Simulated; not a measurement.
# How many bands does the GW gap of TeMoS (1T monolayer (Janus)) need?

Wanted: a G0W0 gap for TeMoS (1T monolayer (Janus)) that is converged in bands and cutoff, or an estimate of the limit.

Method: G0W0 on PBE, plane waves, PAW; PAW set soft_1.

## 1. The starting structure

The cell holds 3 atoms: 1 Mo, 1 S and 1 Te. Cell: a = 3.321 Å, b = 3.321 Å, c = 30.200 Å, α = 90.0°, β = 90.0°, γ = 120.0°. Vacuum lies along c.

The structure was relaxed with PBE. The runs that relaxed it are not among those shown. Spin-orbit coupling is left out unless a step names it. The Coulomb interaction is cut off across the vacuum.

## 2. 91 empty bands, screening to 27 eV

G0W0 replaces the xc potential by the self-energy, built once from these orbitals. Only a window of levels is corrected, while the sums run over the empty bands that the input names. This step takes PAW set soft_1 files.

Input file input.yaml:

```yaml
crystal:
  lattice:
    - [3.3210968775, 0.0, 0.0]
    - [-1.6605484387, 2.8761542643, 0.0]
    - [0.0, 0.0, 30.2]
  atoms:
    - { symbol: Mo, position: [0.0, 0.0, 0.5091389458] }
    - { symbol: S, position: [0.3333333333, 0.6666666667, 0.557704859] }
    - { symbol: Te, position: [0.6666666667, 0.3333333333, 0.442295141] }
  periodic: [true, true, false]
kpoints:
  mp_grid: { grid: [6, 6, 1] }
hamiltonian:
  xc: pbe
  pseudopotentials: { kind: paw, paw: { folder: soft_1 } }
scf:
  occupations: { method: fixed }
gw:
  n_empty_bands: 91
  ecut_chi: 27.0
  qp_bands: [v2, c2]
  qp_kpoints: band_edges
  screening: { model: contour_deformation }
```

The run is started by

```console
$ dft run input.yaml --threads 4 --pin off --max-ram 17510MiB --backend cpu --events-out ev --progress --plain --runs-dir out
```

Numbers of over 12 decimals in the logs are rounded to 6 here.

Log:

```text
Engine: dft, aarch64-unknown-linux-gnu
Pseudopotentials: kind: paw
Pseudopotential: Mo, paw, valence charge 14, recommended cutoff 420 eV (normal), soft_1/Mo.paw
Pseudopotential: S, paw, valence charge 6, recommended cutoff 420 eV (normal), soft_1/S.paw
Pseudopotential: Te, paw, valence charge 16, recommended cutoff 420 eV (normal), soft_1/Te.paw
Functional definition: PBE
  parameter kappa = 0.804
  parameter beta = 0.066725
  exchange = pbe_x(kappa = kappa, mu = beta*pi^2/3)
  correlation = pbe_c(beta = beta)
Crystal: 3 atoms, lattice volume = 288.470 Å³
Basis set: ecut = 420 eV, 5741 PW (Γ)
Bands: 22, of which v1, the nominal top of the filled ones, is band 18 counted from 1 (17 counted from 0)
Symmetry: 6 space group operations
Space group: P3m1 (ITA 156), of the structure as read, at distance tolerance 6.6e-5 Å
k-points: 7 of 36 (time reversal used)
Non-local potential: Mo, projectors of the file, l = 0: 3, l = 1: 2, l = 2: 2, l = 3: 1
Non-local potential: S, projectors of the file, l = 0: 2, l = 1: 2, l = 2: 1
Non-local potential: Te, projectors of the file, l = 0: 2, l = 1: 2, l = 2: 2, l = 3: 1
PAW form: soft (Blöchl's): semilocal exchange-correlation on the pseudo side does not see the compensation charge
PAW one-centre angular grid: Mo, 590 points (default); XC on 64 Gauss nodes
PAW one-centre angular grid: S, 110 points (default); XC on 64 Gauss nodes
PAW one-centre angular grid: Te, 590 points (default); XC on 64 Gauss nodes
Initial density: superposition of atomic densities (neutral atoms: chi_scale 0, normalization atom)
Initial wavefunctions: pseudopotential atomic-orbital guess
Functional: x = pbe(κ = 0.804, μ = 0.219515), c = pbe(β = 0.066725)
SCF iter   1: F=—  HF=-12840.383894 eV  |F-HF|=—  |Δ(HF+E_count)|=         —  Δρ=3.11e-2  dr2=5.69e0  ethr=3.10e-3  ⟨swp⟩=7.6  Hψ=932  notcnv=0  defer=14
preconditioner: auto → Resta (q_TF=auto, 1.929 Å⁻¹)  ε∞=2.4  [insulator: Δε(μ)=0.282 eV  Ē_g=7.889 eV  n_scr=18 (ndim 8)  ℏωp=9.3 eV  f_vac=0.746  ε∞_Penn≈2.4  vacuum switching on, ρ_ref=4.5e-3 e/Å³]
SCF iter   2: F=—  HF=-12840.104720 eV  |F-HF|=—  |Δ(HF+E_count)|=   2.79e-1  Δρ=2.37e-2  dr2=1.00e1  ethr=3.10e-3  ⟨swp⟩=4.6  Hψ=488  notcnv=0  defer=14
SCF iter   3: F=—  HF=-12839.340682 eV  |F-HF|=—  |Δ(HF+E_count)|=   7.64e-1  Δρ=9.48e-3  dr2=1.00e0  ethr=3.10e-3  ⟨swp⟩=5.0  Hψ=399  notcnv=0  defer=14
SCF iter   4: F=—  HF=-12839.280848 eV  |F-HF|=—  |Δ(HF+E_count)|=   5.98e-2  Δρ=7.88e-3  dr2=5.25e-1  ethr=2.78e-3  ⟨swp⟩=3.0  Hψ=231  notcnv=0  defer=14
SCF iter   5: F=—  HF=-12839.230378 eV  |F-HF|=—  |Δ(HF+E_count)|=   5.05e-2  Δρ=2.56e-3  dr2=1.95e-2  ethr=1.46e-3  ⟨swp⟩=2.4  Hψ=199  notcnv=0  defer=14
SCF iter   6: F=—  HF=-12839.235554 eV  |F-HF|=—  |Δ(HF+E_count)|=   5.18e-3  Δρ=1.35e-3  dr2=7.79e-3  ethr=5.43e-5  ⟨swp⟩=4.3  Hψ=415  notcnv=0  defer=14
SCF iter   7: F=—  HF=-12839.234373 eV  |F-HF|=—  |Δ(HF+E_count)|=   1.18e-3  Δρ=5.62e-4  dr2=1.58e-3  ethr=2.16e-5  ⟨swp⟩=3.9  Hψ=326  notcnv=0  defer=14
SCF iter   8: F=—  HF=-12839.234133 eV  |F-HF|=—  |Δ(HF+E_count)|=   2.40e-4  Δρ=2.12e-4  dr2=2.01e-4  ethr=4.38e-6  ⟨swp⟩=2.7  Hψ=263  notcnv=0  defer=14
SCF iter   9: F=—  HF=-12839.234104 eV  |F-HF|=—  |Δ(HF+E_count)|=   2.95e-5  Δρ=3.97e-5  dr2=9.78e-6  ethr=5.60e-7  ⟨swp⟩=3.0  Hψ=283  notcnv=0  defer=14
SCF iter  10: F=—  HF=-12839.234103 eV  |F-HF|=—  |Δ(HF+E_count)|=   3.12e-7  Δρ=1.84e-5  dr2=1.25e-6  ethr=2.72e-8  ⟨swp⟩=3.6  Hψ=340  notcnv=0  defer=14
SCF iter  11: F=-12839.234103 eV  HF=-12839.234103 eV  |F-HF|=7.28e-8  |Δ(HF+E_count)|=   2.53e-7  Δρ=4.45e-6  dr2=9.10e-8  ethr=2.78e-10  ⟨swp⟩=11.4  Hψ=1235  notcnv=0
SCF 1 converged in 11 iterations: F = -12839.234103 eV  dr2 = 9.10e-8
  greatest PAW one-centre occupation: 0.999 electrons in one spin orbital (limit 2), on the Mo atom at site 0 (counted from 0), in its partial waves of l = 0
NSCF: frozen V_eff on 7 k-points
G₀W₀ screening: q 1/7
[... further progress lines ...]
SCF converged after 11 iterations
Free energy (F): -12839.234103 eV
Harris-Foulkes:  -12839.234103 eV  (|F-HF|=7.28e-8)
Internal energy: -12839.234103 eV  (E = F + TS)
E sigma→0 (E₀):  -12839.234103 eV
Fermi energy:    -4.781067 eV
--- Per-component energies (eV) ---
  E_band       = -973.141394
  E_kinetic    = 699.434047
  E_local      = -75242.573170  (includes V_loc(G=0)·N_el)
  E_nonlocal   = 249.493022
  E_hartree    = 37144.702901
  E_xc         = -387.064818
  E_vxc        = -403.669207  (∫ρ·V_xc dr)
  E_paw        = -8491.707545  (= ΣΔE_a)
  E_vpaw       = -565.239801  (= ΣTr[D̂ρ^β])
  E_aug_tail   = 0.000132  (compensation charges beyond the density's cutoff)
  E_ewald      = 33188.481328
  E_smearing   = -0.000000  (= −TS)
  E_closure    = 0.000000  (closes the sum)
  Σ components = -12839.234103   (vs F -12839.234103, Δ=0.00e0)
--- Band table (eV; the first three rows and the last of 7) ---
  k-point 0: bands = [... 14 lower, -8.0068, -5.3325, -5.3325, -5.1395, -3.4349, -3.4349, -1.4284, -0.8899]
  k-point 1: bands = [... 14 lower, -7.3997, -6.5651, -5.6591, -5.3112, -3.9332, -3.2484, -2.2729, -1.3315]
  k-point 2: bands = [... 14 lower, -8.0171, -7.5090, -6.0033, -5.5570, -4.1063, -3.5285, -1.7540, -1.4536]
  k-point 6: bands = [... 14 lower, -8.3687, -8.1115, -7.9171, -4.7811, -4.1631, -3.9355, -1.8022, -1.4508]
--- G₀W₀: contour deformation, 7 samples at zero and on the imaginary axis and 2 off it, 36 q-points, 91 empty bands' worth ---
  eigenvalues of the whole cell's RPA ε∞ on this k-mesh (on a slab, of 1 + 4πα/V) = 1.1876, 11.8570, 11.8570; static W/v taken at q = 0 is 0.285656
  bands read: the sum over 109 bands ends inside a degenerate multiplet in 1 slot, whose members it reads at an even weight; the widest, k=0: bands 109 to 110 (counted from 1) at 1/2 each
  gw.qp_kpoints: band_edges: 7 of 7 stored k-points solved, in 1 pass; an edge of the gap read off the rows below is read off those points alone
  `?` marks the rows in doubt; gw_qp.tsv's column doubts and the gw_qp event give each row's grounds
    ik  band        ε_KS         Σx   Σc(E_QP)       V_xc       Z   E_QP_lin       E_QP  E_QP is
     0    17     -5.3325   -20.0362     1.1572   -19.7423  0.6340    -4.5144    -4.4691  root
     0    18     -5.1395   -17.5368     1.0900   -17.0243  0.6451    -4.5841    -4.5620  root
     0    19     -3.4349   -13.6771    -2.5405   -16.9369  0.6603    -2.6296    -2.7155  root ?
     0    20     -3.4349   -13.6771    -2.5405   -16.9369  0.6603    -2.6296    -2.7155  root ?
     1    17     -5.6591   -19.1732     1.2977   -18.6376  0.6267    -4.9448    -4.8969  root
     1    18     -5.3112   -18.4922     1.3372   -17.8013  0.6404    -4.6939    -4.6650  root
     1    19     -3.9332   -13.6420    -2.6324   -16.9724  0.6518    -3.1551    -3.2352  root ?
     1    20     -3.2484   -14.1736    -2.9038   -17.8326  0.6426    -2.4125    -2.4932  root ?
     2    17     -6.0033   -18.4645     1.8986   -17.1463  0.6188    -5.4493    -5.4229  root
     2    18     -5.5570   -17.7623     1.3221   -17.0393  0.6518    -4.9838    -4.9578  root
     2    19     -4.1063   -14.1964    -3.3017   -18.2928  0.6439    -3.1997    -3.3116  root ?
     2    20     -3.5285   -15.2154    -3.4394   -19.4958  0.6320    -2.5698    -2.6876  root ?
     3    17     -6.1693   -18.5024     2.1308   -16.9128  0.6272    -5.6445    -5.6282  root
     3    18     -5.3623   -16.5799     1.5489   -15.4668  0.6678    -4.9414    -4.9265  root
     3    19     -3.5685   -16.6805    -4.0245   -21.8174  0.6078    -2.4475    -2.4560  root ?
     3    20     -3.4379   -14.3686    -4.0728   -19.2562  0.6200    -2.5233    -2.6231  root
     4    17     -6.6709   -17.4831     2.1386   -15.7681  0.6652    -6.2570    -6.2473  root
     4    18     -5.3384   -18.1091     0.9739   -17.8183  0.6408    -4.6867    -4.6552  root
     4    19     -4.3233   -14.7730    -2.5976   -18.1678  0.6501    -3.4456    -3.5260  root
     4    20     -3.4601   -14.3103    -3.5025   -18.5942  0.6221    -2.5946    -2.6787  root ?
     5    17     -7.3352   -17.5253     2.8110   -14.9627  0.6503    -7.0916    -7.0869  root
     5    18     -5.1751   -17.3248     0.7922   -17.1582  0.6495    -4.5745    -4.5495  root
     5    19     -4.2014   -14.9506    -2.8551   -18.6072  0.6438    -3.2882    -3.3998  root ?
     5    20     -3.2860   -15.9791    -4.2861   -21.2498  0.6014    -2.2454    -2.3015  root ?
     6    17     -7.9171   -17.7132     2.6117   -15.4540  0.6336    -7.5659    -7.5646  root
     6    18     -4.7811   -16.7567    -0.1593   -17.6075  0.6499    -4.1096    -4.0895  root
     6    19     -4.1631   -15.7323    -2.4397   -18.9862  0.6451    -3.2347    -3.3489  root ?
     6    20     -3.9355   -15.4998    -3.6098   -20.0323  0.6287    -2.8963    -3.0127  root ?
```

Run time: 24 s. Hardware: 4 threads of Arm Neoverse V1, shared host; peak memory 0.92 GiB; 86 s of CPU time.

The column dr2 measures how far the density is from self-consistency, as an energy; F and HF (Harris–Foulkes) agree once it is small.

This step gave:

- bands summed: 109
- plane waves in the screening matrix: 115
- q-points in the mesh: 36
- G0W0 gap on the mesh: 0.5635 eV
- k of the valence top: 0.3333, 0.3333, 0
- k of the conduction bottom: 0.1667, 0.1667, 0
- starting gap on the mesh: 0.4578 eV
- Z at the valence top: 0.6499
- Z at the conduction bottom: 0.6501
- least direct G0W0 gap on the computed points: 0.7407 eV

The gap on the mesh goes from 0.46 eV to 0.56 eV, a correction of +0.11 eV. Between the two edge states, bare exchange in place of the xc potential would open the gap by 2.54 eV, and correlation takes back 2.44 eV.

## 3. 259 empty bands, screening to 54 eV

Bands and screening cutoff are moved together, since each hides the error of the other.

Edit input.yaml of step 2 so:

```diff
@@ -18,4 +18,4 @@
 gw:
-  n_empty_bands: 91
-  ecut_chi: 27.0
+  n_empty_bands: 259
+  ecut_chi: 54.0
   qp_bands: [v2, c2]
```

Log:

```text
[...]
Crystal: 3 atoms, lattice volume = 288.470 Å³
Basis set: ecut = 420 eV, 5741 PW (Γ)
Bands: 22, of which v1, the nominal top of the filled ones, is band 18 counted from 1 (17 counted from 0)
Symmetry: 6 space group operations
[...]
k-points: 7 of 36 (time reversal used)
[...]
SCF iter   1: F=—  HF=-12840.383894 eV  |F-HF|=—  |Δ(HF+E_count)|=         —  Δρ=3.11e-2  dr2=5.69e0  ethr=3.10e-3  ⟨swp⟩=7.6  Hψ=932  notcnv=0  defer=14
[...]
SCF iter  11: F=-12839.234103 eV  HF=-12839.234103 eV  |F-HF|=7.28e-8  |Δ(HF+E_count)|=   2.53e-7  Δρ=4.45e-6  dr2=9.10e-8  ethr=2.78e-10  ⟨swp⟩=11.4  Hψ=1235  notcnv=0
SCF 1 converged in 11 iterations: F = -12839.234103 eV  dr2 = 9.10e-8
[...]
NSCF: frozen V_eff on 7 k-points
G₀W₀ screening: q 1/7
[... further progress lines ...]
SCF converged after 11 iterations
Free energy (F): -12839.234103 eV
[...]
Internal energy: -12839.234103 eV  (E = F + TS)
E sigma→0 (E₀):  -12839.234103 eV
Fermi energy:    -4.781067 eV
[...]
--- Band table (eV; the first three rows and the last of 7) ---
  k-point 0: bands = [... 14 lower, -8.0068, -5.3325, -5.3325, -5.1395, -3.4349, -3.4349, -1.4284, -0.8899]
  k-point 1: bands = [... 14 lower, -7.3997, -6.5651, -5.6591, -5.3112, -3.9332, -3.2484, -2.2729, -1.3315]
  k-point 2: bands = [... 14 lower, -8.0171, -7.5090, -6.0033, -5.5570, -4.1063, -3.5285, -1.7540, -1.4536]
  k-point 6: bands = [... 14 lower, -8.3687, -8.1115, -7.9171, -4.7811, -4.1631, -3.9355, -1.8022, -1.4508]
[...]
0    17     -5.3325   -20.0362     0.7353   -19.7423  0.6244    -4.9058    -4.8910  root
     0    18     -5.1395   -17.5368     0.7436   -17.0243  0.6370    -4.9128    -4.9084  root
     0    19     -3.4349   -13.6771    -2.8456   -16.9369  0.6502    -2.9899    -3.0207  root
     0    20     -3.4349   -13.6771    -2.8456   -16.9369  0.6502    -2.9899    -3.0207  root
     1    17     -5.6591   -19.1732     0.9004   -18.6376  0.6181    -5.3084    -5.2943  root
     1    18     -5.3112   -18.4922     0.9722   -17.8013  0.6313    -5.0369    -5.0300  root
     1    19     -3.9332   -13.6420    -2.9307   -16.9724  0.6431    -3.5077    -3.5335  root
     1    20     -3.2484   -14.1736    -3.2292   -17.8326  0.6302    -2.7915    -2.8187  root
[...]
3    19     -3.5685   -16.6805    -4.5205   -21.8174  0.5927    -2.9003    -2.9521  root ?
[...]
5    20     -3.2860   -15.9791    -4.6999   -21.2498  0.5813    -2.6880    -2.7152  root ?
     6    17     -7.9171   -17.7132     2.2999   -15.4540  0.6384    -7.8741    -7.8765  root
     6    18     -4.7811   -16.7567    -0.5273   -17.6075  0.6412    -4.4635    -4.4575  root
     6    19     -4.1631   -15.7323    -2.7560   -18.9862  0.6350    -3.6295    -3.6652  root
     6    20     -3.9355   -15.4998    -3.9678   -20.0323  0.6193    -3.3200    -3.3707  root
```

Run time: 93 s. Hardware: 4 threads; peak memory 2.1 GiB.

Numbers from this step:

| Quantity | Value |
| --- | --- |
| bands summed | 277 |
| plane waves in the screening matrix | 211 |
| q-points in the mesh | 36 |
| G0W0 gap on the mesh | 0.5836 eV |
| k of the valence top | 0.3333, 0.3333, 0 |
| k of the conduction bottom | 0.1667, 0.1667, 0 |
| starting gap on the mesh | 0.4578 eV |
| Z at the valence top | 0.6412 |
| Z at the conduction bottom | 0.6412 |
| least direct G0W0 gap on the computed points | 0.7923 eV |

Against the run with 6×6×1 mesh, 91 empty bands, screening to 27 eV, PAW set soft_1 files, the gap moves by +0.02 eV.

## 4. 559 empty bands, screening to 90 eV

Edit input.yaml of step 3 so:

```diff
@@ -17,5 +17,6 @@
   occupations: { method: fixed }
+  convergence: { dr2_threshold: 1.0e-10 }
 gw:
-  n_empty_bands: 259
-  ecut_chi: 54.0
+  n_empty_bands: 559
+  ecut_chi: 90.0
   qp_bands: [v2, c2]
```

Log:

```text
[...]
Crystal: 3 atoms, lattice volume = 288.470 Å³
Basis set: ecut = 420 eV, 5741 PW (Γ)
Bands: 22, of which v1, the nominal top of the filled ones, is band 18 counted from 1 (17 counted from 0)
Symmetry: 6 space group operations
[...]
k-points: 7 of 36 (time reversal used)
[...]
5    20     -3.2858   -15.9790    -4.9109   -21.2497  0.5661    -2.9194    -2.9260  root ?
     6    17     -7.9170   -17.7131     2.1021   -15.4539  0.6344    -8.0751    -8.0742  root
     6    18     -4.7809   -16.7565    -0.7251   -17.6074  0.6353    -4.6562    -4.6551  root
     6    19     -4.1629   -15.7322    -2.9558   -18.9862  0.6278    -3.8525    -3.8648  root
     6    20     -3.9354   -15.4997    -4.1611   -20.0323  0.6111    -3.5421    -3.5639  root
[key lines of the parts left out:]
SCF converged after 16 iterations
Free energy (F): -12839.234103 eV
Fermi energy:    -4.780925 eV
```

Elapsed: 7.6 min, on 4 threads; peak memory 5.7 GiB; 29 min of CPU time.

Numbers from this step:

* bands summed: 577
* plane waves in the screening matrix: 593
* G0W0 gap on the mesh: 0.6081 eV
* k of the valence top: 0.3333, 0.3333, 0
* k of the conduction bottom: 0.1667, 0.1667, 0
* starting gap on the mesh: 0.4578 eV
* least direct G0W0 gap on the computed points: 0.7903 eV

Against the run with 6×6×1 mesh, 259 empty bands, screening to 54 eV, PAW set soft_1 files, the gap moves by +0.02 eV.

[end of part 1 of 2]

[Paths, hosts, dates, memory and timing lines, banners, echoed tables and standing remarks are left out of the program output.]

[Logs are printed without paths, hosts, clocks, repeated set-up lines and the standing remarks that a program may print on its own settings, such as how far it seeks lower states.]

[Runs of the session that timed out or met a known fault of the program may be left out.]

[Cells called generated may have been cut or substituted from an entry of the Crystallography Open Database or the Materials Project.]

[Hosts, paths, dates, database ids (printed as entryN), source tags and the programs' standing remarks are cut or masked in the printed files.]
